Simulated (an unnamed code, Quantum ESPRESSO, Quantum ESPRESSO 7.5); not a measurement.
## Band edges of 1T-NiSTe, 1 layer under strain

How do the band edges of 1T-NiSTe, 1 layer move against the vacuum when the sheet is stretched?

Calculated with Quantum ESPRESSO 7.5; plane-wave DFT, PBE, GBRV ultrasoft pseudopotentials (geometry by the unnamed code with PAW datasets; geometry under PBE).

## (1) The structure

The cell holds 3 atoms: 1 Te, 1 Ni and 1 S. Its edges and angles: a = 3.565 Å, b = 3.565 Å, c = 17.341 Å, α = 90.0°, β = 90.0°, γ = 120.0°. It derives from NiSTe. Vacuum lies along c.

This sheet is a model structure: its symmetry is held, and its stability is not tested here.

## (2) Relaxation with the unnamed code

The geometry comes first, from a plane-wave PAW code, so that the later runs on this slab share one structure.

Contents of input.yaml:

```yaml
crystal:
  lattice:
    - [3.565, 0.0, 0.0]
    - [-1.7825, 3.0873805645, 0.0]
    - [0.0, 0.0, 17.3414405519]
  atoms:
    - { symbol: Te, position: [0.6666666667, 0.3333333333, 0.4324900217] }
    - { symbol: Ni, position: [0.0, 0.0, 0.5159325336] }
    - { symbol: S, position: [0.3333333333, 0.6666666667, 0.5675099783] }
kpoints:
  mp_grid: { grid: [12, 12, 1] }
hamiltonian:
  xc: pbe
scf:
  occupations: { method: fermi_dirac, width: 0.05 }
  convergence: { dr2_threshold: 1.0e-08 }
efield:
  axis: 3
  dipole_correction: true
  ramp_position: 0.97
  ramp_width: 0.04
relax:
  f_tol: 0.01
  cell: { fix: [c, alpha, beta] }
output:
  write_potential: true
  write_density: true
  volumetric_format: npy
```

The run is started by

```
$ dft run input.yaml --threads 2 --pin off --max-ram 4096MiB --backend cpu --events-out ev --progress --plain --runs-dir out
```

Numbers of over 12 decimals in the logs are rounded to 6 here.

Output:

```text
Warning: relax.cell: scf.convergence.dr2_threshold = 1e-8 eV is looser than the 3e-10 eV advised for a relaxation that steers and ends on the stress (1e-10 eV for each atom of the cell: 3). What an SCF threshold leaves in a stress goes as its square root, and in the free energy as the threshold itself, and one threshold admits the most on a small cell: [figures from the program's tests cut] Set scf.convergence.dr2_threshold to 3e-10 eV or tighter. The threshold is an SCF's pass mark: one that does not reach it within its budget of iterations ends unconverged, or closes short of it on a stop that the run arms, and scf.convergence.dr2_threshold's page says what that costs each kind of run
Engine: dft, aarch64-unknown-linux-gnu
Pseudopotentials: kind: paw
Pseudopotential: Te, paw, valence charge 16, recommended cutoff 420 eV (normal), Te.paw
Pseudopotential: Ni, paw, valence charge 18, recommended cutoff 420 eV (normal), Ni.paw
Pseudopotential: S, paw, valence charge 6, recommended cutoff 420 eV (normal), S.paw
Functional definition: PBE
  parameter kappa = 0.804
  parameter beta = 0.066725
  exchange = pbe_x(kappa = kappa, mu = beta*pi^2/3)
  correlation = pbe_c(beta = beta)
Crystal: 3 atoms, lattice volume = 190.869 Å³
Basis set: ecut = 420 eV, 3675 PW (Γ), exchange–correlation on 48×48×240 points (8 copies of the dense FFT grid, shifted against one another)
Bands: 24, of which v1, the nominal top of the filled ones, is band 20 counted from 1 (19 counted from 0)
Symmetry: 6 space group operations
Space group: P3m1 (ITA 156), of the structure as read, at distance tolerance 5.8e-5 Å
k-points: 19 of 144 (time reversal used)
Non-local potential: Te, projectors of the file, l = 0: 2, l = 1: 2, l = 2: 2, l = 3: 2
Non-local potential: Ni, projectors of the file, l = 0: 3, l = 1: 2, l = 2: 3, l = 3: 1
Non-local potential: S, projectors of the file, l = 0: 2, l = 1: 2, l = 2: 2
PAW form: soft (Blöchl's): semilocal exchange-correlation on the pseudo side does not see the compensation charge
PAW one-centre angular grid: Te, 590 points (default); XC on 64 Gauss nodes
PAW one-centre angular grid: Ni, 590 points (default); XC on 64 Gauss nodes
PAW one-centre angular grid: S, 110 points (default); XC on 64 Gauss nodes
Initial density: superposition of atomic densities (neutral atoms: chi_scale 0, normalization atom), corrected by the library's trained network
Initial wavefunctions: pseudopotential atomic-orbital guess
Functional: x = pbe(κ = 0.804, μ = 0.219515), c = pbe(β = 0.066725)
SCF iter   1: F=—  HF=-13722.029345 eV  |F-HF|=—  |Δ(HF+E_count)|=         —  Δρ=2.95e-3  dr2=7.72e-2  ethr=1.77e-3  p=-0.096 e·Å  D=-9.08e-2 V/Å  ΔV_dip=1.57 eV  dr2_dipole=2.00e-2  V_vac-E_F(+/−)=5.71/4.14 eV  ⟨swp⟩=8.8  Hψ=2580  notcnv=0
efield: sawtooth ramp at fractional position 0.9700 (set: `efield.ramp_position`, or a place that a band, a saddle search or an elastic batch's reference lends), width 0.0400; the density the first Hamiltonian is built on has a dipole p = -0.096 e·Å; the dipole correction subtracts the counter field D = -9.08e-2 V/Å, which shifts the + side's vacuum level by +1.57 eV against the − side's; the planar-averaged density in the ramp window peaks in size at 5.1e-5 e/Å³
preconditioner: auto → LDOS  [metal: Δε(μ)=0.059 eV  Ē_g=7.804 eV  σ=0.050 eV  W_gap=0.28  n_scr=28 (ndim 8)  ℏωp=12.6 eV  f_vac=0.661  D(μ)=2.68/eV (n_scr^D=8)  β→1.0]
SCF iter   2: F=—  HF=-13722.025828 eV  |F-HF|=—  |Δ(HF+E_count)|=   3.52e-3  Δρ=1.31e-3  dr2=7.50e-3  ethr=1.93e-4  p=-0.091 e·Å  D=-8.60e-2 V/Å  ΔV_dip=1.49 eV  dr2_dipole=1.21e-3  V_vac-E_F(+/−)=5.62/4.12 eV  ⟨swp⟩=3.3  Hψ=810  notcnv=0
SCF iter   3: F=—  HF=-13722.026327 eV  |F-HF|=—  |Δ(HF+E_count)|=   5.00e-4  Δρ=2.29e-3  dr2=9.57e-3  ethr=1.87e-5  p=-0.087 e·Å  D=-8.21e-2 V/Å  ΔV_dip=1.42 eV  dr2_dipole=8.34e-4  V_vac-E_F(+/−)=5.57/4.14 eV  ⟨swp⟩=2.5  Hψ=865  notcnv=0
SCF iter   4: F=—  HF=-13722.024463 eV  |F-HF|=—  |Δ(HF+E_count)|=   1.86e-3  Δρ=6.60e-4  dr2=9.52e-4  ethr=1.87e-5  p=-0.085 e·Å  D=-8.01e-2 V/Å  ΔV_dip=1.39 eV  dr2_dipole=1.92e-4  V_vac-E_F(+/−)=5.55/4.16 eV  ⟨swp⟩=2.0  Hψ=812  notcnv=0
SCF iter   5: F=—  HF=-13722.024568 eV  |F-HF|=—  |Δ(HF+E_count)|=   1.05e-4  Δρ=5.02e-4  dr2=3.19e-4  ethr=2.38e-6  p=-0.083 e·Å  D=-7.85e-2 V/Å  ΔV_dip=1.36 eV  dr2_dipole=2.32e-6  V_vac-E_F(+/−)=5.54/4.18 eV  ⟨swp⟩=2.3  Hψ=659  notcnv=0
SCF iter   6: F=—  HF=-13722.024534 eV  |F-HF|=—  |Δ(HF+E_count)|=   3.33e-5  Δρ=6.97e-5  dr2=7.95e-6  ethr=7.97e-7  p=-0.082 e·Å  D=-7.79e-2 V/Å  ΔV_dip=1.35 eV  dr2_dipole=2.62e-7  V_vac-E_F(+/−)=5.54/4.19 eV  ⟨swp⟩=2.3  Hψ=630  notcnv=0
SCF iter   7: F=—  HF=-13722.024586 eV  |F-HF|=—  |Δ(HF+E_count)|=   5.12e-5  Δρ=3.12e-5  dr2=1.42e-6  ethr=1.99e-8  p=-0.082 e·Å  D=-7.76e-2 V/Å  ΔV_dip=1.35 eV  dr2_dipole=2.98e-8  V_vac-E_F(+/−)=5.54/4.19 eV  ⟨swp⟩=2.0  Hψ=698  notcnv=0
SCF iter   8: F=—  HF=-13722.024586 eV  |F-HF|=—  |Δ(HF+E_count)|=   4.27e-7  Δρ=9.63e-6  dr2=1.39e-7  ethr=3.54e-9  p=-0.082 e·Å  D=-7.75e-2 V/Å  ΔV_dip=1.34 eV  dr2_dipole=3.58e-10  V_vac-E_F(+/−)=5.54/4.19 eV  ⟨swp⟩=2.1  Hψ=750  notcnv=0
SCF iter   9: F=—  HF=-13722.024586 eV  |F-HF|=—  |Δ(HF+E_count)|=   2.68e-8  Δρ=6.47e-6  dr2=5.65e-8  ethr=3.46e-10  p=-0.082 e·Å  D=-7.75e-2 V/Å  ΔV_dip=1.34 eV  dr2_dipole=1.38e-9  V_vac-E_F(+/−)=5.54/4.19 eV  ⟨swp⟩=2.5  Hψ=775  notcnv=0
SCF iter  10: F=-13722.024586 eV  HF=-13722.024586 eV  |F-HF|=7.41e-9  |Δ(HF+E_count)|=   1.43e-8  Δρ=2.12e-6  dr2=6.61e-9  ethr=2.50e-11  p=-0.082 e·Å  D=-7.75e-2 V/Å  ΔV_dip=1.34 eV  dr2_dipole=1.77e-11  V_vac-E_F(+/−)=5.54/4.19 eV  ⟨swp⟩=7.9  Hψ=3126  notcnv=0
SCF 1 converged in 10 iterations: F = -13722.024586 eV  dr2 = 6.61e-9
  greatest PAW one-centre occupation: 1.000 electrons in one spin orbital (limit 2), on the Ni atom at site 1 (counted from 0), in its partial waves of l = 1
relax step   1: F+E_penalty+E_count = -13722.02458618 eV  Δ(F+E_penalty+E_count) = +0.000e0 eV  max|allowed force component| = 1.186e0 eV/Å  Δτ_max = 0.0000 Å  P = +1.588 GPa  Ω = 190.869 Å³  fix = [c, alpha, beta]  reactions: c +1.672 GPa  (10 SCF iters, accepted)
Crystal: 3 atoms, lattice volume = 188.633 Å³
Basis set: ecut = 420 eV, 3663 PW (Γ), exchange–correlation on 48×48×240 points (8 copies of the dense FFT grid, shifted against one another)
Initial density: handed on by an earlier stage of this run
Initial wavefunctions: those handed on with the density
iter 1 solved again at ethr=1.22e-4 eV; its pass at ethr=3.10e-3 eV (dr2=4.89e-2 eV) is discarded
[...]
SCF 3 converged in 7 iterations: F = -13722.139343 eV  dr2 = 8.04e-9
relax step   3: F+E_penalty+E_count = -13722.13934335 eV  Δ(F+E_penalty+E_count) = -9.008e-3 eV  max|allowed force component| = 9.569e-2 eV/Å  Δτ_max = 0.0390 Å  P = -0.018 GPa  Ω = 186.117 Å³  energy of the carried Pulay correction = +2.706e-4 eV  fix = [c, alpha, beta]  reactions: c -0.055 GPa  (7 SCF iters, accepted)
[...]
relax step   4: F+E_penalty+E_count = -13722.13993396 eV  Δ(F+E_penalty+E_count) = -5.906e-4 eV  max|allowed force component| = 4.185e-2 eV/Å  Δτ_max = 0.0051 Å  P = +0.023 GPa  Ω = 186.183 Å³  energy of the carried Pulay correction = +2.668e-4 eV  fix = [c, alpha, beta]  reactions: c -0.027 GPa  (7 SCF iters, accepted)
[...]
relax step   5: F+E_penalty+E_count = -13722.14042228 eV  Δ(F+E_penalty+E_count) = -4.883e-4 eV  max|allowed force component| = 7.845e-3 eV/Å  Δτ_max = 0.0118 Å  P = +0.049 GPa  Ω = 187.045 Å³  energy of the carried Pulay correction = +2.172e-4 eV  fix = [c, alpha, beta]  reactions: c +0.014 GPa  (7 SCF iters, accepted)
[...]
relax step   6: F+E_penalty+E_count = -13722.14053954 eV  Δ(F+E_penalty+E_count) = -1.173e-4 eV  max|allowed force component| = 3.411e-3 eV/Å  Δτ_max = 0.0084 Å  P = -0.008 GPa  Ω = 188.184 Å³  energy of the carried Pulay correction = +1.520e-4 eV  fix = [c, alpha, beta]  reactions: c -0.004 GPa  (7 SCF iters, accepted)
Initial wavefunctions: pseudopotential atomic-orbital guess (no wavefunctions were taken with the density)
iter 1 solved again at ethr=3.50e-6 eV; its pass at ethr=3.10e-3 eV (dr2=1.40e-3 eV) is discarded
SCF iter   1: F=—  HF=-13722.140350 eV  |F-HF|=—  |Δ(HF+E_count)|=         —  Δρ=7.79e-6  dr2=3.50e-8  ethr=3.50e-6  p=-0.088 e·Å  D=-8.50e-2 V/Å  ΔV_dip=1.47 eV  dr2_dipole=3.50e-10  V_vac-E_F(+/−)=5.86/4.38 eV  ⟨swp⟩=3.1  Hψ=3658  notcnv=0
efield: sawtooth ramp at fractional position 0.9700 (set: `efield.ramp_position`, or a place that a band, a saddle search or an elastic batch's reference lends), width 0.0400; the density the first Hamiltonian is built on has a dipole p = -0.088 e·Å; the dipole correction subtracts the counter field D = -8.50e-2 V/Å, which shifts the + side's vacuum level by +1.47 eV against the − side's; the planar-averaged density in the ramp window peaks in size at 1.8e-5 e/Å³
eigensolver tolerance schedule: the retry pair's looser diagonalisation over-reported the residual by 40015.35 of it (diagonalisation noise at an unbounded share of the residual, at the tolerance the schedule requests for it); recorded, not acted on — ethr = c·dr2/N_el stays at c = 1.0e-1
preconditioner: auto → LDOS  [metal: Δε(μ)=0.015 eV  Ē_g=7.639 eV  σ=0.050 eV  W_gap=0.07  n_scr=28 (ndim 8)  ℏωp=12.7 eV  f_vac=0.647  D(μ)=2.12/eV (n_scr^D=6)  β→1.0]
SCF iter   2: F=—  HF=-13722.140394 eV  |F-HF|=—  |Δ(HF+E_count)|=   4.37e-5  Δρ=3.90e-5  dr2=1.99e-6  ethr=8.75e-11  p=-0.088 e·Å  D=-8.50e-2 V/Å  ΔV_dip=1.47 eV  dr2_dipole=1.59e-9  V_vac-E_F(+/−)=5.86/4.38 eV  ⟨swp⟩=4.5  Hψ=1449  notcnv=0
SCF iter   3: F=—  HF=-13722.140393 eV  |F-HF|=—  |Δ(HF+E_count)|=   4.18e-7  Δρ=1.14e-5  dr2=2.27e-7  ethr=8.75e-11  p=-0.088 e·Å  D=-8.50e-2 V/Å  ΔV_dip=1.47 eV  dr2_dipole=1.17e-10  V_vac-E_F(+/−)=5.86/4.38 eV  ⟨swp⟩=2.1  Hψ=846  notcnv=0
SCF iter   4: F=—  HF=-13722.140394 eV  |F-HF|=—  |Δ(HF+E_count)|=   2.11e-7  Δρ=9.34e-6  dr2=1.08e-7  ethr=8.75e-11  p=-0.088 e·Å  D=-8.50e-2 V/Å  ΔV_dip=1.47 eV  dr2_dipole=2.96e-11  V_vac-E_F(+/−)=5.86/4.38 eV  ⟨swp⟩=2.0  Hψ=760  notcnv=0
SCF iter   5: F=-13722.140394 eV  HF=-13722.140394 eV  |F-HF|=3.04e-8  |Δ(HF+E_count)|=   3.06e-9  Δρ=9.98e-7  dr2=2.32e-9  ethr=2.50e-11  p=-0.088 e·Å  D=-8.50e-2 V/Å  ΔV_dip=1.47 eV  dr2_dipole=3.94e-11  V_vac-E_F(+/−)=5.86/4.38 eV  ⟨swp⟩=10.1  Hψ=3669  notcnv=0
SCF 7 converged in 5 iterations: F = -13722.140394 eV  dr2 = 2.32e-9
relax step   7: F+E_penalty+E_count = -13722.14039370 eV  Δ(F+E_penalty+E_count) = +1.458e-4 eV  max|allowed force component| = 3.382e-3 eV/Å  Δτ_max = 0.0000 Å  P = -0.009 GPa  Ω = 188.184 Å³  fix = [c, alpha, beta]  reactions: c -0.004 GPa  stress off target by 1.07e-2 GPa on what of the cell is left free  SCF on the basis re-selected at this cell (its energy is not comparable with the rows above)  (5 SCF iters)
basis re-selected at this cell: Δ(F+E_penalty+E_count) = +1.458e-4 eV, ΔP = -0.000 GPa vs the last step (what re-selecting the basis moved, of the pressure what is left beyond the Pulay correction that the steps carried, after the strain that the cell walked since its last selection, with what the two solves' SCF thresholds leave and, on support functions, any second-order correction that the steps lacked; it is no m [...]
WARN: The input density's exchange-correlation potential varies sharply where the density is thin. Do not read a vacuum level from v_tot or v_xc, or from such a field of the output density. On a cell that repeats whose density bears no net charge and no dipole along the vacuum's axis use v_es (v_loc + v_h of the components); under efield.dipole_correction with no amplitude use v_es + v_field, which holds any external [...]
SCF converged after 5 iterations
Free energy (F): -13722.140394 eV
Harris-Foulkes:  -13722.140394 eV  (|F-HF|=3.04e-8)
Internal energy: -13722.123357 eV  (E = F + TS)
E sigma→0 (E₀):  -13722.131876 eV
Entropy (-TS):   -0.017036 eV (-5.679 meV/atom)
Fermi energy:    -0.125536 eV
Dipole field:    D = -0.084974 V/Å  (p = -0.088371 e·Å, saw-weighted, corrected)
Work function:   Φ+ = 5.8563 eV   Φ− = 4.3827 eV
Levels:          The Fermi level and band energies are counted from a zero that moves with the ramp; work functions are not
--- Per-component energies (eV) ---
  E_band       = -1069.478969
  E_kinetic    = 568.635776
  E_local      = -29599.086283  (includes V_loc(G=0)·N_el)
  E_nonlocal   = 353.214601
  E_hartree    = 14408.617923
  E_xc         = -305.494488
  E_vxc        = -299.990256  (∫ρ·V_xc dr)
  E_paw        = -6891.946958  (= ΣΔE_a)
  E_vpaw       = -909.394206  (= ΣTr[D̂ρ^β])
  E_aug_tail   = 0.000306  (compensation charges beyond the density's cutoff)
  E_efield     = 0.003755  (sawtooth field / dipole correction)
  E_vefield    = -0.101306  (∫n·V_field dr)
  E_ewald      = 7743.932011
  E_smearing   = -0.017036  (= −TS)
  E_closure    = 0.000000  (closes the sum)
  Σ components = -13722.140394   (vs F -13722.140394, Δ=0.00e0)
--- Forces (eV/Å), atoms counted from 1 ---
  atom   1  Te     0.00000000     0.00000000     0.00339746
  atom   2  Ni     0.00000000    -0.00000000    -0.00319763
  atom   3  S      0.00000000     0.00000000    -0.00015478
  max |Σ_I F_I| component: 4.51e-5 eV/Å
--- Stress (GPa, compression-positive) ---
       -0.010652       0.000000      -0.000000
        0.000000      -0.010652      -0.000000
        0.000000      -0.000000      -0.004273
  P = ⅓ Tr σ = -0.0085 GPa (-0.085 kbar)
--- Band table (eV; the first three rows and the last of 19) ---
  k-point 0: bands = [... 16 lower, -2.1422, -0.6027, 0.1864, 0.1864, 1.9760, 1.9760, 3.6228, 4.9725]
  k-point 1: bands = [... 16 lower, -2.1127, -0.6331, -0.1266, 0.0655, 1.4512, 1.8854, 3.7519, 5.2033]
  k-point 2: bands = [... 16 lower, -2.1200, -1.0955, -0.2961, -0.2734, 0.5306, 1.7041, 4.0854, 5.5261]
  k-point 18: bands = [... 16 lower, -2.8502, -2.0632, -1.8126, -1.4533, -0.2474, 0.9766, 4.8799, 6.4911]
--- Relaxed structure (6 steps of the walk, 6 accepted, 1 SCFs on fresh bases) ---
  F+E_penalty+E_count = -13722.14039370 eV   max|allowed force component| = 3.382e-3 eV/Å   (the final SCF, on the basis selected at the relaxed cell)
  cell:  # Å, volume = 188.1844 Å³
    - [3.539842, 0, 0]
    - [-1.769921, 3.065593, 0]
    - [0, 0, 17.3414405519]
  atoms:
    - { symbol: Te, position: [0.666667, 0.333333, 0.426522] }
    - { symbol: Ni, position: [-1.3432359404312507e-18, 0, 0.513779] }
    - { symbol: S, position: [0.333333, 0.666667, 0.575632] }
```

Wall time 23 s (2 threads of Arm Neoverse V2, shared host); peak memory 0.45 GiB.

Relaxation path:

```
step  energy less that of the first step (eV)  largest force component (eV/Å)  pressure (GPa)  volume (Å³)
   1                                   0.0000                          1.1858            1.59       190.87
   2                                  -0.1057                          0.3574            0.06       188.63
   3                                  -0.1148                          0.0957           -0.02       186.12
   4                                  -0.1153                          0.0418            0.02       186.18
   5                                  -0.1158                          0.0078            0.05       187.04
   6                                  -0.1160                          0.0034           -0.01       188.18
  7*                                  -0.1158                          0.0034           -0.01       188.18
```

Relaxation steps marked * repeat the geometry before them on a plane-wave basis chosen anew for their cell, so energy and pressure can jump there.

Forces are held to the 6 operations that the run works with; a distortion that breaks them can't arise in this run.

```
cell as run  before  after  change
      a (Å)   3.565  3.540  -0.7 %
      b (Å)   3.565  3.540  -0.7 %
```

The atoms that moved most (Å, along periodic axes as changes of fractional coordinates times the final cell, across vacuum about the mean position):

```
atom     dx     dy      dz  length
  S3  0.000  0.000   0.141   0.141
 Te1  0.000  0.000  -0.103   0.103
 Ni2  0.000  0.000  -0.037   0.037
```

The relaxed structure:

```
Te Ni S
1.0
     3.53984    0.00000    0.00000
    -1.76992    3.06559    0.00000
     0.00000    0.00000   17.34144
Te Ni S
1 1 1
Direct
  0.66667 0.33333 0.42652
  0.00000 0.00000 0.51378
  0.33333 0.66667 0.57563
```

Numbers from this step:

| Quantity | Value |
| --- | --- |
| free energy | -13722.1404 eV |
| energy at zero smearing | -13722.1319 eV |
| smearing term TS | 0.01704 eV |
| Fermi energy | -0.1255 eV |
| symmetry operations | 6 |
| work function of the upper face | 5.856 eV |
| work function of the lower face | 4.383 eV |
| dipole along the normal | -0.08837 e·Å |

(Continued in part 2 of 2.)

[Logs are printed without paths, hosts, clocks, repeated set-up lines and the standing remarks that a program may print on its own settings, such as how far it seeks lower states.]

[Hosts, paths, dates, database ids (printed as entryN), source tags and the programs' standing remarks are cut or masked in the printed files.]

[Maps of the electrostatic potential energy from the unnamed code leave out the sawtooth potential of an applied field or a dipole correction, so their vacuum need not be flat; planar profiles and work functions include it.]
